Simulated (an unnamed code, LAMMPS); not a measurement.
# Amorphous carbon (330 atoms): cost and accuracy of settings, part 2 of 2

Aim: see how far forces, energy and pressure of amorphous carbon (330 atoms) move when the settings change, and what each change costs. A setting counts as converged where the r.m.s. difference of forces stays under 1 % of the r.m.s. force.

unnamed code; Kohn-Sham DFT, PBE, PAW (set soft_2), plane waves.

The cell: 330 C. The quench rate of 100 K/ps far exceeds what a furnace or splat quench reaches. The starting topology of bonds comes from the classical model. Only the Γ point is sampled, in a cell whose shortest periodic width is 13 Å.

So far. Step 4 (Dispersion D4): Forces differ from the reference by 70 meV/Å r.m.s., 5.2 % of their size; the pressure by -3.7 GPa. The program warns that the dispersion model switches parameters near this geometry, so part of the change in forces and pressure may be an artefact. Step 5 (Functional LDA): Forces differ from the reference by 53 meV/Å r.m.s., 3.9 % of their size; the pressure by -12 GPa.

## Step 6: Functional RPBE

This functional strengthens the gradient correction of exchange, which tends to weaken binding against PBE.

This step: Kohn-Sham DFT, RPBE, PAW (set soft_2), plane waves (unnamed code).

input.yaml reads:

```yaml
crystal:
  lattice:
    - [13.113, 0.0, 0.0]
    - [0.0, 13.113, 0.0]
    - [0.0, 0.0, 13.113]
  atoms:
    [... the 330 atom lines of step 3 ...]
kpoints:
  mp_grid: { grid: [1, 1, 1] }
hamiltonian:
  xc: rpbe
scf:
  occupations: { method: fermi_dirac, width: 0.025 }
output:
  forces: true
  stress: true
  populations: true
  dos:
    method: { smearing: { sigma: 0.1 } }
    de: 0.1
    projected: { site_lists: { C: [C] } }
  eigenvalues: true
```

Run with:

```
> dft run input.yaml --threads 4 --pin off --max-ram 8192MiB --backend cpu --events-out ev --progress --plain --runs-dir out
```

Numbers of over 12 decimals in the logs are rounded to 6 here.

The program printed:

```text
[...]
Crystal: 330 atoms, lattice volume = 2254.790 Å³
Basis set: ecut = 420 eV, 43867 PW (Γ), exchange–correlation on 180×180×180 points (8 copies of the dense FFT grid, shifted against one another)
Bands: 990, of which v1, the nominal top of the filled ones, is band 660 counted from 1 (659 counted from 0)
Symmetry: 1 space group operations
[...]
k-points: 1
[...]
SCF iter   1: F=—  HF=-82903.826911 eV  |F-HF|=—  |Δ(HF+E_count)|=         —  Δρ=1.68e-2  dr2=1.60e1  ethr=1.77e-3  ⟨swp⟩=6.0  Hψ=4009  notcnv=0  defer=274
[...]
SCF iter   8: F=—  HF=-82902.175269 eV  |F-HF|=—  |Δ(HF+E_count)|=   4.26e-6  Δρ=3.64e-6  dr2=5.86e-7  ethr=4.87e-10  ⟨swp⟩=2.0  Hψ=1333  notcnv=0  defer=292
SCF iter   9: F=-82902.175269 eV  HF=-82902.175269 eV  |F-HF|=3.79e-8  |Δ(HF+E_count)|=   5.10e-7  Δρ=1.14e-6  dr2=5.02e-8  ethr=7.58e-12  ⟨swp⟩=18.0  Hψ=5706  notcnv=0
SCF 1 converged in 9 iterations: F = -82902.175269 eV  dr2 = 5.02e-8
[...]
SCF converged after 9 iterations
Free energy (F): -82902.175269 eV
[...]
Internal energy: -82902.048244 eV  (E = F + TS)
E sigma→0 (E₀):  -82902.111757 eV
Entropy (-TS):   -0.127026 eV (-0.385 meV/atom)
Fermi energy:    10.971445 eV
[...]
Σ components = -82902.175269   (vs F -82902.175269, Δ=0.00e0)
--- Forces (eV/Å), atoms counted from 1 ---
  atom   1  C     -2.66226963     0.08918624    -0.22096206
  atom   2  C      1.17239328    -0.89291425     1.69592763
  atom   3  C     -1.36616510    -0.22953227    -1.69493201
  atom   4  C     -0.39485477     1.42286482     0.46305990
[...]
atom 330  C     -4.05199205     0.39746247     0.09012940
  max |Σ_I F_I| component: 2.23e-5 eV/Å
--- Stress (GPa, compression-positive) ---
        5.384271      -0.164620      -2.106298
       -0.164620       2.093614       2.493251
       -2.106298       2.493251       1.447943
  P = ⅓ Tr σ = 2.9753 GPa (29.753 kbar)
--- Band table (eV) ---
[...]
--- Löwdin populations: 330 sites ---
  site symbol       q [e]
     0      C      3.9860
     1      C      3.9927
     2      C      3.9578
[...]
329      C      3.9716
  spilling = 0.006347 (of n_electrons = 1320.000000)
```

Elapsed: 94 s, on 4 threads of Intel Xeon Platinum 8559C (Emerald Rapids), shared host; peak memory 4.8 GiB; 5.9 min of CPU time.

Forces differ from the reference by 26 meV/Å r.m.s., 1.9 % of their size; the pressure by +5.0 GPa.

## Step 7: Cutoff 250 eV

The basis is cut, and this run measures the price in accuracy. It goes from 420 to 250 eV.

This step: Kohn-Sham DFT, PBE, PAW (set soft_2), plane waves (unnamed code).

input.yaml, the sections that differ from step 6:

```yaml
hamiltonian:
  xc: pbe
output:
  forces: true
  stress: true
  populations: intrinsic
  dos:
    method: { smearing: { sigma: 0.08 } }
    de: 0.1
    projected: { site_lists: { C: [C] } }
  eigenvalues: true
basis:
  ecutwfc: "250 eV"
# crystal, kpoints, scf: as in step 6
```

The program printed:

```text
Warning: basis.ecutwfc = 250 eV is below the records' recommended 420 eV, and the density's cutoff is lower with it unless basis.ecutrho_ratio is high enough to keep the records' density cutoff: compare with a run at a higher cutoff
[...]
Crystal: 330 atoms, lattice volume = 2254.790 Å³
Basis set: ecut = 250 eV, 20197 PW (Γ), exchange–correlation on 144×144×144 points (8 copies of the dense FFT grid, shifted against one another)
Bands: 990, of which v1, the nominal top of the filled ones, is band 660 counted from 1 (659 counted from 0)
Symmetry: 1 space group operations
[...]
k-points: 1
[...]
SCF iter   1: F=—  HF=-82341.171389 eV  |F-HF|=—  |Δ(HF+E_count)|=         —  Δρ=3.00e-2  dr2=1.95e1  ethr=1.77e-3  ⟨swp⟩=6.0  Hψ=4010  notcnv=0  defer=272
[...]
SCF iter   9: F=-82339.956594 eV  HF=-82339.956594 eV  |F-HF|=5.56e-9  |Δ(HF+E_count)|=   5.16e-8  Δρ=7.71e-7  dr2=2.16e-8  ethr=7.58e-12  ⟨swp⟩=14.0  Hψ=5319  notcnv=0
SCF 1 converged in 9 iterations: F = -82339.956594 eV  dr2 = 2.16e-8
[...]
SCF converged after 9 iterations
Free energy (F): -82339.956594 eV
[...]
Internal energy: -82339.832620 eV  (E = F + TS)
E sigma→0 (E₀):  -82339.894607 eV
Entropy (-TS):   -0.123974 eV (-0.376 meV/atom)
Fermi energy:    10.966999 eV
[...]
--- Forces (eV/Å), atoms counted from 1 ---
  atom   1  C     -2.20188296     0.36507887    -0.35800004
  atom   2  C      0.75811892    -0.75427635     1.77607381
  atom   3  C     -1.40391779    -0.16084984    -1.28217405
  atom   4  C     -0.37919718     1.66001532     0.40516333
  atom   5  C      0.71753017     0.88324015    -2.19814245
  atom   6  C      0.50697148    -1.00942475     1.69291095
  atom   7  C     -0.67300954     1.91862497     1.06534491
  atom   8  C     -0.09452094     0.52209445    -3.37070381
  atom   9  C      1.27682125    -1.63770523    -1.27720677
  atom  10  C     -2.27238939     0.73079818     4.70645875
  atom  11  C      0.28654269    -1.88146585     1.10374322
  atom  12  C      0.96520248     2.30840566     0.21881815
  atom  13  C      1.39219177     0.87314085     0.10990757
  atom  14  C     -1.71165751    -0.09341249     0.27276577
[...]
atom 329  C      0.36640160    -1.30794827     0.04008941
  atom 330  C     -3.76037609     0.21336845     0.06330837
  max |Σ_I F_I| component: 4.46e-5 eV/Å
--- Stress (GPa, compression-positive) ---
       10.685948      -0.606685      -2.730148
       -0.606685       7.878489       2.892918
       -2.730148       2.892918       7.344543
  P = ⅓ Tr σ = 8.6363 GPa (86.363 kbar)
--- Band table (eV) ---
[...]
--- intrinsic populations: 330 sites ---
  site symbol       q [e]
     0      C      4.0050
     1      C      4.0178
     2      C      3.9790
[...]
329      C      3.9994
  spilling = -0.000000 (of n_electrons = 1320.000000)
```

The job ended after 42 s (4 threads; peak memory 3 GiB; 2.6 min of CPU time).

The program notes that the cutoff lies under the one recommended for these potentials.

Forces differ from the reference by 202 meV/Å r.m.s., 15 % of their size, far over a tolerance of 1 %; the energy by +444 meV/atom and the pressure by +11 GPa. The setting is coarser than the default on purpose.

## Step 8: Cost against change

Each row is set against the plane-wave reference (Kohn-Sham DFT, PBE, PAW (set soft_2), plane waves; r.m.s. force component 1.35 eV/Å). Energies are set beside the reference only for runs with its functional, potentials and electron count. The program adds a Pulay correction for the finite basis to its stress, so pressure follows the cutoff otherwise than in a code without one. Times are for 4 threads of Intel Xeon Platinum 8559C (Emerald Rapids), shared host. The reference's time includes grids, which some other runs skip.

| run | Δ force, r.m.s. (meV/Å) | share of r.m.s. force (%) | Δ energy (meV/atom) | Δ pressure (GPa) | cycles | time | host memory (GiB) |
| --- | --- | --- | --- | --- | --- | --- | --- |
| reference | - | - | - | - | 9 | 93 s | 4.8 |
| dispersion D4 ‡ | 70.1 | 5.20 | - | -3.73 | 9 | 96 s | 4.8 |
| functional LDA | 52.7 | 3.91 | - | -11.6 | 9 | 61 s | 4.7 |
| functional RPBE | 26.1 | 1.93 | - | 4.98 | 9 | 94 s | 4.8 |
| cutoff 250 eV | 202 | 15.0 | 444 | 10.6 | 9 | 42 s | 3.0 |

‡ The program warns that the dispersion model switches parameters near this geometry, so part of these differences may be an artefact.

## Step 9: What the reference run shows

With the settings judged, the reference run is read for its physics.

Neighbours are counted within 1.85 Å (C-C).

Length of the force by element and coordination:

| element | coordination | atoms | mean length of the force (eV/Å) | spread | least | most |
| --- | --- | --- | --- | --- | --- | --- |
| C | all | 330 | 2.10 | 1.03 | 0.384 | 6.20 |
| C | 2 | 1 | 1.32 | 0 | 1.32 | 1.32 |
| C | 3 | 226 | 2.36 | 1.04 | 0.384 | 6.20 |
| C | 4 | 103 | 1.53 | 0.726 | 0.475 | 4.25 |

The mean of these charges, 0.025 e, is only the charge that the projection spills.

Löwdin charges by element and coordination (they lack the spilled electrons, 0.025 e an atom on average):

| element | coordination | atoms | mean charge (e) | spread | least | most |
| --- | --- | --- | --- | --- | --- | --- |
| C | all | 330 | 0.0251 | 0.0276 | -0.0672 | 0.0921 |
| C | 2 | 1 | -0.0191 | 0 | -0.0191 | -0.0191 |
| C | 3 | 226 | 0.0195 | 0.0308 | -0.0672 | 0.0921 |
| C | 4 | 103 | 0.038 | 0.0103 | 0.0093 | 0.0629 |

States in the cell by windows of 1 eV, zero at the Fermi level; the larger projections on atomic orbitals stand beside the total:

| from (eV) | to (eV) | total | C p | C s |
| --- | --- | --- | --- | --- |
| -18 | -17 | 52.3 | 18.8 | 33.0 |
| -17 | -16 | 44.3 | 16.8 | 27.1 |
| -16 | -15 | 55.8 | 23.4 | 32.0 |
| -15 | -14 | 52.9 | 25.2 | 27.4 |
| -14 | -13 | 52.4 | 28.7 | 23.4 |
| -13 | -12 | 55.0 | 34.1 | 20.5 |
| -12 | -11 | 59.4 | 40.6 | 18.4 |
| -11 | -10 | 62.5 | 47.0 | 15.1 |
| -10 | -9 | 78.1 | 64.5 | 13.2 |
| -9 | -8 | 92.1 | 80.6 | 11.0 |
| -8 | -7 | 99.4 | 90.2 | 8.7 |
| -7 | -6 | 111.0 | 103.1 | 7.6 |
| -6 | -5 | 106.1 | 100.1 | 5.6 |
| -5 | -4 | 88.9 | 84.6 | 4.1 |
| -4 | -3 | 47.2 | 44.6 | 2.4 |
| -3 | -2 | 53.2 | 49.5 | 3.3 |
| -2 | -1 | 55.5 | 51.3 | 3.5 |
| -1 | 0 | 62.3 | 57.2 | 4.1 |
| 0 | 1 | 71.2 | 65.1 | 4.7 |
| 1 | 2 | 56.8 | 51.5 | 3.9 |
| 2 | 3 | 51.8 | 46.4 | 3.8 |
| 3 | 4 | 39.4 | 33.9 | 3.8 |
| 4 | 5 | 27.5 | 20.5 | 5.1 |

Between -22 and -18 eV lie 89 more states.

The levels nearest the highest filled one (over half full), pooled over k-points and spins:

| level less the highest filled one (eV) | occupation |
| --- | --- |
| -0.0992 | 1.99 |
| -0.0849 | 1.98 |
| -0.0793 | 1.97 |
| -0.0454 | 1.90 |
| -0.0262 | 1.79 |
| 0 | 1.51 |
| 0.0544 | 0.516 |
| 0.0872 | 0.171 |
| 0.108 | 0.079 |
| 0.124 | 0.042 |
| 0.131 | 0.032 |
| 0.149 | 0.016 |

Electrostatic potential energy in the bc plane at fractional x = 0.023, with atoms of C within 0.2 Å of it. With pseudopotentials it is smooth inside the atoms' cores, unlike the true potential.

Ten even steps from '0' (-51 eV) to '9' (14 eV), each cell a mean:
```
99999999999720279998511676665687789999
99999999999976666898877899852475476458
88999853689999610588889999987787773006
88999710179999855799866789999999987568
99999853689999999999720589999988898999
98878720389998889876766799999720389999
97213620376785368611489999999720389999
97213888853574258722588999999975579999
98745899987898889986325899999961047679
88400589999999999997114899987665465247
67634765699999987888778999985478997677
78999864689999721488999999975689999987
78999998535876511489999999853589999987
57899998646731377899999999987877788874
63379999999853589999999999999865677887
73265468999998899999999999998888889999
98871037889999999999999999997789999999
99997578889998889999999999998767876789
99999999999987689999999999998313720179
99999998889987689999999999998424752489
99756851269998888988999999998888999999
98200650169999756732589999899999999999
98635887799998766731478874579999999999
99999999999852588987512640069999999999
```
Columns run along b (13.1 Å; values clipped at the 3rd and 97th percentile), rows up along c (13.1 Å). Atoms in or near the plane, at fractional coordinates: C at (0.55, 0.61), C at (0.34, 0.98), C at (0.08, 0.09), C at (0.19, 0.11), C at (0.08, 0.70), C at (0.18, 0.74), C at (0.56, 0.99), C at (0.41, 0.49), C at (0.18, 0.84), C at (0.09, 0.58), C at (0.81, 0.74), C at (0.83, 0.63), C at (0.93, 0.89), C at (0.90, 0.21) and more.

Valence density in the bc plane at fractional x = 0.023, with atoms of C within 0.2 Å of it. It is the smooth field of the valence electrons, not physical close to the nuclei.

Ten even steps from '0' (0.0 e/Å³) to '9' (2.1 e/Å³), each cell a mean:
```
00000000001478741002577644665443321110
10000011100134664212343111356776555543
31000246420001488522221111123333357886
21101379630001355311245421111111124543
11101279620001111111367631001122222211
12333489731112211134554210001477631000
13777788864335543577631000001379631000
12687422456656654468731000000148731000
12586310123222211126874200001257875421
23688532110000000014786200013566667764
44566555420000122223332100137742112455
32211246642001367742110001248731000123
32000014665335897521000111246521100123
65210002455578863100000000122334432235
78642111111346521000000000001246753224
36777542110011210000000000012233221001
12368885321000100000000000013321000000
00023443221012320000000000013543234320
00000111111125741000000000013787788841
00000112321124641000000000013676556531
01344456741001332222100000011221111100
13788777741001345676520001210000000000
02454322210012445677853236631000000000
00111000001256632124887788852100000000
```
Columns run along b (13.1 Å), rows up along c (13.1 Å). Atoms in or near the plane, at fractional coordinates: C at (0.55, 0.61), C at (0.34, 0.98), C at (0.08, 0.09), C at (0.19, 0.11), C at (0.08, 0.70), C at (0.18, 0.74), C at (0.56, 0.99), C at (0.41, 0.49), C at (0.18, 0.84), C at (0.09, 0.58), C at (0.81, 0.74), C at (0.83, 0.63), C at (0.93, 0.89), C at (0.90, 0.21) and more.

Löwdin charges run from -0.07 to +0.09 e, about a mean that is the spilled charge alone. Within 0.4 eV of the Fermi level the largest share is C p (93 % of the projected weight).

## Step 10: Distances and neighbours

Bonds and neighbours are counted at the geometry of the runs.

Density 2.92 g/cm³, 6.833 Å³ an atom.

Pair distribution function in bins of 0.2 Å:

| r (Å) | total |
| --- | --- |
| 1.30 | 0.09 |
| 1.50 | 3.59 |
| 1.70 | 0.29 |
| 1.90 | 0.00 |
| 2.10 | 0.08 |
| 2.30 | 0.65 |
| 2.50 | 2.15 |
| 2.70 | 1.50 |
| 2.90 | 0.92 |
| 3.10 | 1.00 |
| 3.30 | 0.92 |
| 3.50 | 0.90 |
| 3.70 | 1.06 |
| 3.90 | 1.03 |
| 4.10 | 0.88 |
| 4.30 | 0.84 |
| 4.50 | 0.97 |
| 4.70 | 1.08 |
| 4.90 | 1.08 |
| 5.10 | 1.06 |
| 5.30 | 0.99 |
| 5.50 | 1.00 |
| 5.70 | 0.99 |
| 5.90 | 1.02 |
| 6.10 | 0.98 |
| 6.30 | 0.99 |
| 6.50 | 0.96 |

Bonds by pair of elements; cutoffs follow the first minimum of g(r), held within bounds set by covalent radii, and pairs that aren't listed don't count as bonded:

| pair A-B | cutoff (Å) | bonds | mean length (Å) | spread (Å) | shortest (Å) | B about A | A about B |
| --- | --- | --- | --- | --- | --- | --- | --- |
| C-C | 1.85 | 546 | 1.51 | 0.062 | 1.36 | 3.31 | 3.31 |

How many atoms have how many bonded neighbours:

| element | mean | 2 | 3 | 4 |
| --- | --- | --- | --- | --- |
| C | 3.31 | 1 | 226 | 103 |

Rings of the network by King's shortest-path rule, up to 12 atoms, one path for each pair of neighbours; H, halogens, alkali and alkaline-earth atoms are left out, and the last column divides by all other atoms, bonded or not:

| ring size (atoms) | rings | per network atom |
| --- | --- | --- |
| 5 | 14 | 0.042 |
| 6 | 71 | 0.215 |
| 7 | 74 | 0.224 |
| 8 | 78 | 0.236 |
| 9 | 79 | 0.239 |
| 10 | 15 | 0.045 |
| 11 | 2 | 0.006 |

Counting bonds as in the table, 68 % of C atoms have 3 bonded neighbours. Read as hybridisation, 31 % of the carbon is sp3 and 68 % sp2. Rings of 9 atoms are the most common (24 % of those counted); sizes run from 5 to 11.

Local excerpt of 10 atoms (numbers count through the whole input) about C326, which has 2 bonded neighbours where the commonest count for C is 3; x, y, z are measured from there.

| atom | x | y | z | distance (Å) | bonds | Löwdin charge (e) | Fx | Fy | Fz (eV/Å) |
| --- | --- | --- | --- | --- | --- | --- | --- | --- | --- |
| C326 | 0.00 | 0.00 | 0.00 | 0.00 | 2 | -0.02 | -0.57 | 1.16 | -0.25 |
| C9 | 1.19 | 0.65 | 0.24 | 1.37 | 3 | 0.07 | 1.28 | -1.48 | -1.32 |
| C327 | -0.86 | 0.31 | -1.03 | 1.38 | 3 | 0.03 | 0.21 | -0.68 | -0.60 |
| C100 | 0.34 | -1.86 | 0.91 | 2.10 | 3 | 0.04 | -1.65 | 1.26 | 0.99 |
| C289 | -0.86 | -2.02 | -0.01 | 2.20 | 3 | 0.06 | 0.80 | 0.02 | -0.27 |
| C229 | -0.44 | -0.07 | -2.35 | 2.39 | 3 | 0.03 | 1.48 | -0.31 | -0.34 |
| C157 | 1.29 | 1.51 | 1.35 | 2.40 | 3 | 0.09 | 0.39 | 0.48 | 1.26 |
| C260 | -2.30 | -0.24 | 0.67 | 2.41 | 3 | 0.08 | 0.44 | 0.53 | 1.51 |
| C165 | -2.28 | 0.47 | -0.65 | 2.42 | 4 | 0.03 | -0.42 | -1.57 | 0.82 |
| C248 | 2.18 | 0.83 | -0.75 | 2.45 | 3 | 0.05 | -0.31 | 1.84 | -1.00 |

The column of bonds counts only the pairs C-C within 1.85 Å; other neighbours, such as metal atoms beside each other in a compound, aren't counted, and periodic images can show an atom twice.

## Step 11: What came out

| Quantity | Value |
| --- | --- |
| free energy per atom | -249.9587 eV/atom |
| pressure | -2.004 GPa |
| r.m.s. force component | 1.349 eV/Å |
| wall time of the 5 DFT runs | 6.4 min |

No finished run tests a higher cutoff or a denser k-mesh on its own, so convergence there is open, and in a cell without a clear gap sampling can be the largest error. Of the numerical variants, cutoff 250 eV (15 %) lies over 1 %. Dispersion D4 (5.2 %) is in doubt, since the dispersion model switches parameters near this geometry. Among the changes of functional, dispersion, potentials or spin set against this reference that can be judged, functional LDA moves the forces most, by 53 meV/Å r.m.s. (3.9 %). Left aside here: dispersion D4 (70 meV/Å).

Counting bands leaves a spacing of only 0.054 eV (at Γ alone), which the smearing bridges: 7 levels are partly filled by over 2 %, so a gap, if any, is small at this level. Counting bonds as in the table, 68 % of C atoms have 3 bonded neighbours. Read as hybridisation, 31 % of the carbon is sp3 and 68 % sp2.

**Limits.** The geometry was minimised with a classical potential after classical dynamics and isn't relaxed at this level: its force components are 1.3 eV/Å r.m.s. The stress is far from hydrostatic: its diagonal is 0.4, -2.9, -3.6 GPa, compression counted positive. The pressure of -2.0 GPa belongs to a cell and atoms that aren't relaxed at this level.

[Logs are printed without paths, hosts, clocks, repeated set-up lines and the standing remarks that a program may print on its own settings, such as how far it seeks lower states.]

[Hosts, paths, dates, database ids (printed as entryN), source tags and the programs' standing remarks are cut or masked in the printed files.]
